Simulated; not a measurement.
# Simulated STM of Co monolayer on Ir(111), started ferromagnetic

What would an STM show on Co monolayer on Ir(111), started ferromagnetic at several biases?

Program: an electronic-structure code. Level of theory: plane-wave DFT, PBE, built-in PAW, in the first sound run; inputs show where later runs differ. Results are calculated unless marked as measured.

### 1. The starting structure

The cell holds 10 atoms: 8 Ir and 2 Co. Its edges and angles: a = 5.431 Å, b = 2.715 Å, c = 25.727 Å, α = 90.0°, β = 90.0°, γ = 60.0°. Vacuum lies along c.

### 2. Relaxation

The structure is relaxed first, because levels and dipoles at a surface follow the positions of the outer atoms.

Input file input.yaml:

```yaml
crystal:
  lattice:
    - [5.4305800795, 0.0, 0.0]
    - [1.3576450199, 2.3515101531, 0.0]
    - [0.0, 0.0, 25.7265878986]
  atoms:
    - { symbol: Ir, position: [0.33333333, 0.66666667, 0.3303974874] }
    - { symbol: Ir, position: [0.83333333, 0.66666667, 0.3303974874] }
    - { symbol: Ir, position: [0.0, 0.0, 0.4165738992] }
    - { symbol: Ir, position: [0.5, 0.0, 0.4165738992] }
    - { symbol: Ir, position: [0.16666667, 0.33333333, 0.502750311] }
    - { symbol: Ir, position: [0.66666667, 0.33333333, 0.502750311] }
    - { symbol: Ir, position: [0.33333333, 0.66666667, 0.5889267228] }
    - { symbol: Ir, position: [0.83333333, 0.66666667, 0.5889267228] }
    - { symbol: Co, position: [0.0, 0.0, 0.6696025126], spin: 3.0 }
    - { symbol: Co, position: [0.5, 0.0, 0.6696025126], spin: 3.0 }
magnetization:
  spin_polarized: true
kpoints:
  mp_grid: { grid: [6, 12, 1] }
hamiltonian:
  xc: pbe
scf:
  occupations: { method: fermi_dirac, width: 0.1 }
  convergence: { dr2_threshold: 1.0e-08 }
efield:
  axis: 3
  dipole_correction: true
  ramp_position: 0.97
  ramp_width: 0.06
relax:
  f_tol: 0.015
  max_steps: 90
  constraints: [{ sites: [0, 1, 2, 3] }]
output:
  write_potential: true
  write_density: true
  volumetric_format: npy
```

On the command line:

```bash
$ dft run input.yaml --threads 4 --pin off --max-ram 6144MiB --backend cpu --events-out ev --progress --plain --runs-dir out
```

Numbers of over 12 decimals in the logs are rounded to 6 here.

Output:

```text
Engine: dft, aarch64-unknown-linux-gnu
Pseudopotentials: kind: paw
Pseudopotential: Ir, paw, valence charge 17, recommended cutoff 420 eV (normal), Ir.paw
Pseudopotential: Co, paw, valence charge 17, recommended cutoff 420 eV (normal), Co.paw
Functional definition: PBE
  parameter kappa = 0.804
  parameter beta = 0.066725
  exchange = pbe_x(kappa = kappa, mu = beta*pi^2/3)
  correlation = pbe_c(beta = beta)
Crystal: 10 atoms, lattice volume = 328.530 Å³
Basis set: ecut = 420 eV, 6423 PW (Γ), exchange–correlation on 80×40×360 points (8 copies of the dense FFT grid, shifted against one another)
Bands: 106, of which v1, the nominal top of the filled ones, is band 85 counted from 1 (84 counted from 0)
Symmetry: 4 space group operations
k-points: 25 of 72 (time reversal used)
Non-local potential: Ir, projectors of the file, l = 0: 3, l = 1: 2, l = 2: 2, l = 3: 1
Non-local potential: Co, projectors of the file, l = 0: 3, l = 1: 2, l = 2: 3, l = 3: 1
PAW form: soft (Blöchl's): semilocal exchange-correlation on the pseudo side does not see the compensation charge
PAW one-centre angular grid: Ir, 590 points (default); XC on 64 Gauss nodes
PAW one-centre angular grid: Co, 590 points (default); XC on 64 Gauss nodes
Initial density: superposition of atomic densities (neutral atoms: chi_scale 0, normalization atom)
Starting moments: Σ|m| = 6 μB on 2 of 10 sites
Initial wavefunctions: pseudopotential atomic-orbital guess
Functional: x = pbe(κ = 0.804, μ = 0.219515), c = pbe(β = 0.066725)
SCF iter   1: F=—  HF=-105730.770880 eV  |F-HF|=—  |Δ(HF+E_count)|=         —  Δρ=2.12e-2 (↑2.12e-2 ↓1.69e-2)  dr2=7.67e0  dr2_m=2.46e-1  M=5.243 μB ∫|m|=5.579 μB  β_m=1.00  ethr=3.10e-3  p=0.000 e·Å  D=2.63e-7 V/Å  ΔV_dip=-0.00 eV  dr2_dipole=3.97e-2  V_vac-E_F(+/−)=6.61/6.61 eV  ⟨swp⟩=7.6  Hψ=23062  notcnv=0  defer=96
Mixer restart at iter 1: flushing history
efield: sawtooth ramp at fractional position 0.9700 (set: `efield.ramp_position`, or a place that a band, a saddle search or an elastic batch's reference lends), width 0.0600; the density the first Hamiltonian is built on has a dipole p = 0.000 e·Å; the dipole correction subtracts the counter field D = 2.63e-7 V/Å, which shifts the + side's vacuum level by -0.00 eV against the − side's; the planar-averaged density in the ramp window peaks in size at 1.3e-5 e/Å³
preconditioner: auto → LDOS  [metal: Δε(μ)=0.015 eV  Ē_g=7.109 eV  σ=0.100 eV  W_gap=0.04  n_scr=68 (ndim 8)  ℏωp=19.4 eV  f_vac=0.523  D(μ)=11.18/eV (n_scr^D=68)]
spin=Collinear: LDOS preconditioning applied to the charge; magnetization (m = ρ↑ − ρ↓) channel mixes plain (no charge-response kernel on spin).
SCF iter   2: F=—  HF=-105730.329037 eV  |F-HF|=—  |Δ(HF+E_count)|=   4.42e-1  Δρ=1.15e-2 (↑1.15e-2 ↓9.19e-3)  dr2=2.82e0  dr2_m=2.80e-2  M=4.971 μB ∫|m|=5.636 μB  β_m=0.43  ethr=3.10e-3  p=0.006 e·Å  D=3.46e-3 V/Å  ΔV_dip=-0.09 eV  dr2_dipole=1.58e-2  V_vac-E_F(+/−)=6.14/6.23 eV  ⟨swp⟩=2.5  Hψ=7723  notcnv=1  defer=230
density mixer auto → msr1: a metal under ldos (density of states about μ 2.23 of a free-electron gas's, 68 screened modes)
SCF iter   3: F=—  HF=-105730.578118 eV  |F-HF|=—  |Δ(HF+E_count)|=   2.49e-1  Δρ=6.16e-3 (↑6.16e-3 ↓4.22e-3)  dr2=3.68e-1  dr2_m=4.39e-2  M=4.562 μB ∫|m|=5.517 μB  β_m=0.64  ethr=1.66e-3  p=0.024 e·Å  D=1.33e-2 V/Å  ΔV_dip=-0.34 eV  dr2_dipole=1.06e-1  V_vac-E_F(+/−)=5.46/5.81 eV  ⟨swp⟩=2.8  Hψ=8084  notcnv=0  defer=230
SCF iter   4: F=—  HF=-105730.813141 eV  |F-HF|=—  |Δ(HF+E_count)|=   2.35e-1  Δρ=5.80e-3 (↑5.50e-3 ↓5.80e-3)  dr2=3.25e-2  dr2_m=9.27e-2  M=4.285 μB ∫|m|=5.258 μB  β_m=0.82  ethr=2.17e-4  p=0.035 e·Å  D=1.95e-2 V/Å  ΔV_dip=-0.50 eV  dr2_dipole=6.18e-3  V_vac-E_F(+/−)=5.14/5.64 eV  ⟨swp⟩=2.2  Hψ=8484  notcnv=0  defer=233
SCF iter   5: F=—  HF=-105730.954720 eV  |F-HF|=—  |Δ(HF+E_count)|=         —  Δρ=8.73e-3 (↑6.18e-3 ↓8.73e-3)  dr2=1.18e-1  dr2_m=1.65e-1  M=3.871 μB ∫|m|=4.830 μB  β_m=0.82  ethr=1.91e-5  p=0.044 e·Å  D=2.41e-2 V/Å  ΔV_dip=-0.62 eV  dr2_dipole=1.76e-2  V_vac-E_F(+/−)=4.92/5.54 eV  ⟨swp⟩=2.6  Hψ=10483  notcnv=0  defer=235
SCF iter   6: F=—  HF=-105730.955307 eV  |F-HF|=—  |Δ(HF+E_count)|=   5.87e-4  Δρ=3.00e-3 (↑2.71e-3 ↓3.00e-3)  dr2=1.34e-2  dr2_m=2.35e-2  M=3.877 μB ∫|m|=4.804 μB  β_m=0.91  ethr=1.91e-5  p=0.043 e·Å  D=2.36e-2 V/Å  ΔV_dip=-0.61 eV  dr2_dipole=4.16e-3  V_vac-E_F(+/−)=4.93/5.53 eV  ⟨swp⟩=2.0  Hψ=8116  notcnv=0  defer=234
SCF iter   7: F=—  HF=-105730.970107 eV  |F-HF|=—  |Δ(HF+E_count)|=   1.48e-2  Δρ=1.30e-3 (↑1.25e-3 ↓1.30e-3)  dr2=3.81e-2  dr2_m=1.85e-4  M=3.805 μB ∫|m|=4.720 μB  β_m=0.69  ethr=7.89e-6  p=0.050 e·Å  D=2.75e-2 V/Å  ΔV_dip=-0.71 eV  dr2_dipole=9.51e-5  V_vac-E_F(+/−)=4.79/5.50 eV  ⟨swp⟩=3.0  Hψ=11995  notcnv=0  defer=236
SCF iter   8: F=—  HF=-105730.960582 eV  |F-HF|=—  |Δ(HF+E_count)|=   9.53e-3  Δρ=3.94e-4 (↑1.88e-4 ↓3.94e-4)  dr2=3.96e-3  dr2_m=1.60e-4  M=3.814 μB ∫|m|=4.725 μB  β_m=0.67  ethr=7.89e-6  p=0.048 e·Å  D=2.65e-2 V/Å  ΔV_dip=-0.68 eV  dr2_dipole=2.06e-3  V_vac-E_F(+/−)=4.81/5.50 eV  ⟨swp⟩=2.8  Hψ=10095  notcnv=0  defer=233
SCF iter   9: F=—  HF=-105730.960572 eV  |F-HF|=—  |Δ(HF+E_count)|=   1.01e-5  Δρ=2.12e-4 (↑1.32e-4 ↓2.12e-4)  dr2=5.03e-4  dr2_m=4.15e-5  M=3.808 μB ∫|m|=4.714 μB  β_m=0.70  ethr=2.33e-6  p=0.049 e·Å  D=2.71e-2 V/Å  ΔV_dip=-0.70 eV  dr2_dipole=1.69e-4  V_vac-E_F(+/−)=4.80/5.50 eV  ⟨swp⟩=2.0  Hψ=7137  notcnv=0  defer=234
SCF iter  10: F=—  HF=-105730.960619 eV  |F-HF|=—  |Δ(HF+E_count)|=   4.71e-5  Δρ=6.82e-5 (↑6.54e-5 ↓6.82e-5)  dr2=1.10e-5  dr2_m=1.23e-5  M=3.801 μB ∫|m|=4.706 μB  β_m=0.85  ethr=2.96e-7  p=0.049 e·Å  D=2.72e-2 V/Å  ΔV_dip=-0.70 eV  dr2_dipole=1.88e-6  V_vac-E_F(+/−)=4.80/5.50 eV  ⟨swp⟩=2.1  Hψ=7253  notcnv=0  defer=234
SCF iter  11: F=—  HF=-105730.960637 eV  |F-HF|=—  |Δ(HF+E_count)|=   1.81e-5  Δρ=3.40e-5 (↑2.32e-5 ↓3.40e-5)  dr2=2.21e-5  dr2_m=1.57e-6  M=3.795 μB ∫|m|=4.702 μB  β_m=0.85  ethr=6.48e-9  p=0.050 e·Å  D=2.73e-2 V/Å  ΔV_dip=-0.70 eV  dr2_dipole=5.92e-6  V_vac-E_F(+/−)=4.80/5.50 eV  ⟨swp⟩=3.0  Hψ=10758  notcnv=0  defer=236
SCF iter  12: F=—  HF=-105730.960638 eV  |F-HF|=—  |Δ(HF+E_count)|=   8.45e-7  Δρ=1.71e-5 (↑1.71e-5 ↓1.62e-5)  dr2=5.41e-6  dr2_m=4.66e-7  M=3.795 μB ∫|m|=4.703 μB  β_m=0.69  ethr=6.48e-9  p=0.049 e·Å  D=2.72e-2 V/Å  ΔV_dip=-0.70 eV  dr2_dipole=3.07e-8  V_vac-E_F(+/−)=4.80/5.50 eV  ⟨swp⟩=2.4  Hψ=8372  notcnv=0  defer=236
[...]
SCF iter   4: F=—  HF=-105730.998537 eV  |F-HF|=—  |Δ(HF+E_count)|=   1.99e-5  Δρ=1.30e-4 (↑8.09e-5 ↓1.30e-4)  dr2=2.89e-5  dr2_m=2.99e-5  M=3.797 μB ∫|m|=4.734 μB  β_m=0.82  ethr=4.64e-7  p=0.051 e·Å  D=2.80e-2 V/Å  ΔV_dip=-0.72 eV  dr2_dipole=7.16e-7  V_vac-E_F(+/−)=4.78/5.50 eV  ⟨swp⟩=1.8  Hψ=6553  notcnv=0  defer=229
SCF iter   5: F=—  HF=-105730.998565 eV  |F-HF|=—  |Δ(HF+E_count)|=   2.75e-5  Δρ=1.06e-4 (↑1.06e-4 ↓2.92e-5)  dr2=7.18e-5  dr2_m=7.57e-6  M=3.800 μB ∫|m|=4.737 μB  β_m=0.82  ethr=1.70e-8  p=0.051 e·Å  D=2.80e-2 V/Å  ΔV_dip=-0.72 eV  dr2_dipole=1.99e-5  V_vac-E_F(+/−)=4.78/5.50 eV  ⟨swp⟩=3.0  Hψ=11462  notcnv=0  defer=229
SCF iter   6: F=—  HF=-105730.998552 eV  |F-HF|=—  |Δ(HF+E_count)|=   1.32e-5  Δρ=1.40e-5 (↑1.40e-5 ↓1.09e-5)  dr2=7.34e-6  dr2_m=2.46e-7  M=3.800 μB ∫|m|=4.738 μB  β_m=0.69  ethr=1.70e-8  p=0.051 e·Å  D=2.81e-2 V/Å  ΔV_dip=-0.72 eV  dr2_dipole=2.98e-6  V_vac-E_F(+/−)=4.78/5.50 eV  ⟨swp⟩=2.5  Hψ=9896  notcnv=0  defer=229
SCF iter   7: F=—  HF=-105730.998552 eV  |F-HF|=—  |Δ(HF+E_count)|=   1.89e-7  Δρ=5.39e-6 (↑4.72e-6 ↓5.39e-6)  dr2=4.86e-7  dr2_m=7.55e-9  M=3.800 μB ∫|m|=4.738 μB  β_m=0.57  ethr=4.32e-9  p=0.051 e·Å  D=2.81e-2 V/Å  ΔV_dip=-0.72 eV  dr2_dipole=1.45e-7  V_vac-E_F(+/−)=4.78/5.50 eV  ⟨swp⟩=2.1  Hψ=7661  notcnv=0  defer=229
SCF iter   8: F=—  HF=-105730.998552 eV  |F-HF|=—  |Δ(HF+E_count)|=   2.04e-8  Δρ=2.42e-6 (↑2.07e-6 ↓2.42e-6)  dr2=3.36e-8  dr2_m=1.27e-8  M=3.800 μB ∫|m|=4.738 μB  β_m=0.56  ethr=2.86e-10  p=0.051 e·Å  D=2.81e-2 V/Å  ΔV_dip=-0.72 eV  dr2_dipole=1.78e-9  V_vac-E_F(+/−)=4.78/5.50 eV  ⟨swp⟩=2.7  Hψ=10144  notcnv=0  defer=229
SCF iter   9: F=—  HF=-105730.998552 eV  |F-HF|=—  |Δ(HF+E_count)|=   2.37e-8  Δρ=1.36e-6 (↑1.36e-6 ↓7.06e-7)  dr2=2.56e-8  dr2_m=1.72e-9  M=3.800 μB ∫|m|=4.738 μB  β_m=0.49  ethr=1.98e-11  p=0.051 e·Å  D=2.81e-2 V/Å  ΔV_dip=-0.72 eV  dr2_dipole=1.16e-8  V_vac-E_F(+/−)=4.78/5.50 eV  ⟨swp⟩=2.8  Hψ=10587  notcnv=0  defer=229
SCF iter  10: F=—  HF=-105730.998552 eV  |F-HF|=—  |Δ(HF+E_count)|=   2.78e-9  Δρ=6.25e-7 (↑4.36e-7 ↓6.25e-7)  dr2=1.16e-8  dr2_m=2.73e-10  M=3.800 μB ∫|m|=4.738 μB  β_m=0.55  ethr=1.51e-11  p=0.051 e·Å  D=2.81e-2 V/Å  ΔV_dip=-0.72 eV  dr2_dipole=6.32e-9  V_vac-E_F(+/−)=4.78/5.50 eV  ⟨swp⟩=1.5  Hψ=5790  notcnv=0  defer=229
SCF iter  11: F=—  HF=-105730.998552 eV  |F-HF|=—  |Δ(HF+E_count)|=   5.44e-9  Δρ=1.21e-6 (↑3.00e-7 ↓1.21e-6)  dr2=2.44e-8  dr2_m=1.12e-9  M=3.800 μB ∫|m|=4.738 μB  β_m=0.65  ethr=6.81e-12  p=0.051 e·Å  D=2.81e-2 V/Å  ΔV_dip=-0.72 eV  dr2_dipole=1.09e-8  V_vac-E_F(+/−)=4.78/5.50 eV  ⟨swp⟩=1.9  Hψ=6426  notcnv=0  defer=229
SCF iter  12: F=-105730.998552 eV  HF=-105730.998552 eV  |F-HF|=2.91e-11  |Δ(HF+E_count)|=   1.08e-8  Δρ=1.42e-7 (↑8.89e-8 ↓1.42e-7)  dr2=5.77e-11  dr2_m=3.30e-11  M=3.800 μB ∫|m|=4.738 μB  ethr=5.88e-12  p=0.051 e·Å  D=2.81e-2 V/Å  ΔV_dip=-0.72 eV  dr2_dipole=9.35e-12  V_vac-E_F(+/−)=4.78/5.50 eV  ⟨swp⟩=7.0  Hψ=30036  notcnv=0
SCF 4 converged in 12 iterations: F = -105730.998552 eV  dr2 = 5.77e-11
relax step   4: F+E_penalty+E_count = -105730.99855195 eV  Δ(F+E_penalty+E_count) = -1.632e-3 eV  max|allowed force component| = 3.013e-3 eV/Å  Δτ_max = 0.0164 Å  (12 SCF iters, accepted)
NSCF: frozen V_eff on 25 k-points
the search or the solves at the SCF's close seem to have found levels that the self-consistency loop had missed (the run counts 1). By its estimate they hold under 1e-12 electrons; where the run keeps them, the occupations were computed again with them
WARN: The output density's exchange-correlation potential varies sharply where the density is thin. Do not read a vacuum level from v_tot or v_xc, or from such a field of the output density. On a cell that repeats whose density bears no net charge and no dipole along the vacuum's axis use v_es (v_loc + v_h of the components); under efield.dipole_correction with no amplitude use v_es + v_field, which holds any externa [...]
SCF converged after 12 iterations
Magnetization: 3.7999 μB (86.9000 up, 83.1000 down)
Absolute magnetization: 4.7398 μB (∫|ρ↑−ρ↓|, with the PAW one-centre terms)
Spin contamination: 0.6983 ħ² per cell (⟨S²⟩ above its minimum at these occupations)
Per-site moments (μB) at R_I (Å): [(-0.011185, 1.120057), (-0.011185, 1.120057), (-0.032426, 1.120057), (-0.032426, 1.120057), (-0.086185, 1.120057), (-0.086185, 1.120057), (0.219041, 1.056647), (0.219041, 1.056647), (1.861304, 1.056647), (1.861304, 1.056647)]
Free energy (F): -105730.998552 eV
Harris-Foulkes:  -105730.998552 eV  (|F-HF|=2.91e-11)
Internal energy: -105730.587055 eV  (E = F + TS)
E sigma→0 (E₀):  -105730.792803 eV
Entropy (-TS):   -0.411497 eV (-41.150 meV/atom)
Fermi energy:    7.122039 eV
Dipole field:    D = 0.028110 V/Å  (p = 0.051036 e·Å, saw-weighted, corrected)
Work function:   Φ+ = 4.7752 eV   Φ− = 5.4984 eV
Levels:          The Fermi level and band energies are counted from a zero that moves with the ramp; work functions are not
--- Per-component energies (eV) ---
  E_band       = -4039.145681
  E_kinetic    = 5873.489416
  E_local      = -308990.498913  (includes V_loc(G=0)·N_el)
  E_nonlocal   = 1498.827462
  E_hartree    = 151607.882153
  E_xc         = -2452.572133
  E_vxc        = -2798.531879  (∫ρ·V_xc dr)
  E_paw        = -76821.144374  (= ΣΔE_a)
  E_vpaw       = -2837.920144  (= ΣTr[D̂ρ^β])
  E_aug_tail   = 0.000615  (compensation charges beyond the density's cutoff)
  E_efield     = 0.000717  (sawtooth field / dipole correction)
  E_vefield    = -0.278446  (∫n·V_field dr)
  E_ewald      = 123553.428003
  E_smearing   = -0.411497  (= −TS)
  E_closure    = -0.000000  (closes the sum)
  Σ components = -105730.998552   (vs F -105730.998552, Δ=0.00e0)
--- Forces (eV/Å), atoms counted from 1 ---
  atom   1  Ir     0.00000005    -0.00000003     0.17576079
  atom   2  Ir     0.00000005    -0.00000003     0.17576079
  atom   3  Ir    -0.00000006     0.00000004    -0.17556793
  atom   4  Ir    -0.00000006     0.00000004    -0.17556793
  atom   5  Ir     0.00000010    -0.00000006    -0.00144453
  atom   6  Ir     0.00000010    -0.00000006    -0.00144453
  atom   7  Ir    -0.00000003     0.00000002    -0.00176185
  atom   8  Ir    -0.00000003     0.00000002    -0.00176185
  atom   9  Co    -0.00000003     0.00000002     0.00301259
  atom  10  Co    -0.00000003     0.00000002     0.00301259
  max |Σ_I F_I| component: 1.87e-6 eV/Å
--- Band table (eV; the first three rows and the last of 50) ---
  k-point 0 ↑: bands = [... 81 lower, 6.3443, 6.3581, 6.6671, 6.7024, 7.1301, 7.1301, 7.1921, 7.3302, ... 17 higher]
  k-point 1 ↑: bands = [... 81 lower, 6.2609, 6.3649, 6.3910, 6.3945, 6.5727, 6.9924, 7.1397, 7.2264, ... 17 higher]
  k-point 2 ↑: bands = [... 81 lower, 5.8228, 5.9255, 6.1126, 6.4152, 6.4458, 6.4898, 6.6245, 7.1497, ... 17 higher]
  k-point 24 ↓: bands = [... 81 lower, 6.9724, 7.4596, 7.4596, 7.9508, 7.9508, 8.1253, 8.1253, 8.4353, ... 17 higher]
--- Relaxed structure (4 steps of the walk, 4 accepted, 0 SCFs on fresh bases) ---
  F+E_penalty+E_count = -105730.99855195 eV   max|allowed force component| = 3.013e-3 eV/Å
  atoms:
    - { symbol: Ir, position: [0.33333333, 0.66666667, 0.3303974874] }
    - { symbol: Ir, position: [0.83333333, 0.66666667, 0.3303974874] }
    - { symbol: Ir, position: [0.0, 0.0, 0.416574] }
    - { symbol: Ir, position: [0.500000, 0.0, 0.416574] }
    - { symbol: Ir, position: [0.166667, 0.333333, 0.503091] }
    - { symbol: Ir, position: [0.666667, 0.333333, 0.503091] }
    - { symbol: Ir, position: [0.333333, 0.666667, 0.591287] }
    - { symbol: Ir, position: [0.833333, 0.666667, 0.591287] }
    - { symbol: Co, position: [1.0221423595331084e-8, -1.0221423595331084e-8, 0.670032] }
    - { symbol: Co, position: [0.500000, -1.0221423595331084e-8, 0.670032] }
```

It took 4.3 min on 4 threads of Arm Neoverse V2, shared host; peak memory 1.8 GiB.

Relaxation path:

```
step  energy less that of the first step (eV)  largest force component (eV/Å)
   1                                   0.0000                          0.7228
   2                                  -0.0111                          0.2622
   3                                  -0.0363                          0.0923
   4                                  -0.0379                          0.0030
```

The run keeps the 4 symmetry operations that it works with, so distortions that break them were not tested.

The atoms that moved most (Å):

```
atom     dx     dy     dz  length
 Ir7  0.000  0.000  0.061   0.061
 Ir8  0.000  0.000  0.061   0.061
Co10  0.000  0.000  0.011   0.011
 Co9  0.000  0.000  0.011   0.011
 Ir5  0.000  0.000  0.009   0.009
 Ir6  0.000  0.000  0.009   0.009
```

Numbers from this step:

```yaml
energy_at_zero_smearing: -105730.7928 eV
total_moment: 3.800 μB
work_function_upper_face: 4.775 eV
work_function_lower_face: 5.498 eV
dipole_along_the_normal: 0.05104 e·Å
step_between_the_vacuum_levels: -0.7232 eV
```

Site moment by atom:

| atom | site moment (μB) |
| --- | --- |
| Ir1 | -0.01 |
| Ir2 | -0.01 |
| Ir3 | -0.03 |
| Ir4 | -0.03 |
| Ir5 | -0.09 |
| Ir6 | -0.09 |
| Ir7 | 0.22 |
| Ir8 | 0.22 |
| Co9 | 1.86 |
| Co10 | 1.86 |

The relaxation took 4 steps and lowered the energy by 0.038 eV; the largest force on the free atoms ends at 0.0030 eV/Å.

The work function of the upper face is 4.78 eV.

(Part 1 of 3 ends here.)

[Logs are printed without paths, hosts, clocks, repeated set-up lines and the standing remarks that a program may print on its own settings, such as how far it seeks lower states.]

[Hosts, paths, dates, database ids (printed as entryN), source tags and the programs' standing remarks are cut or masked in the printed files.]
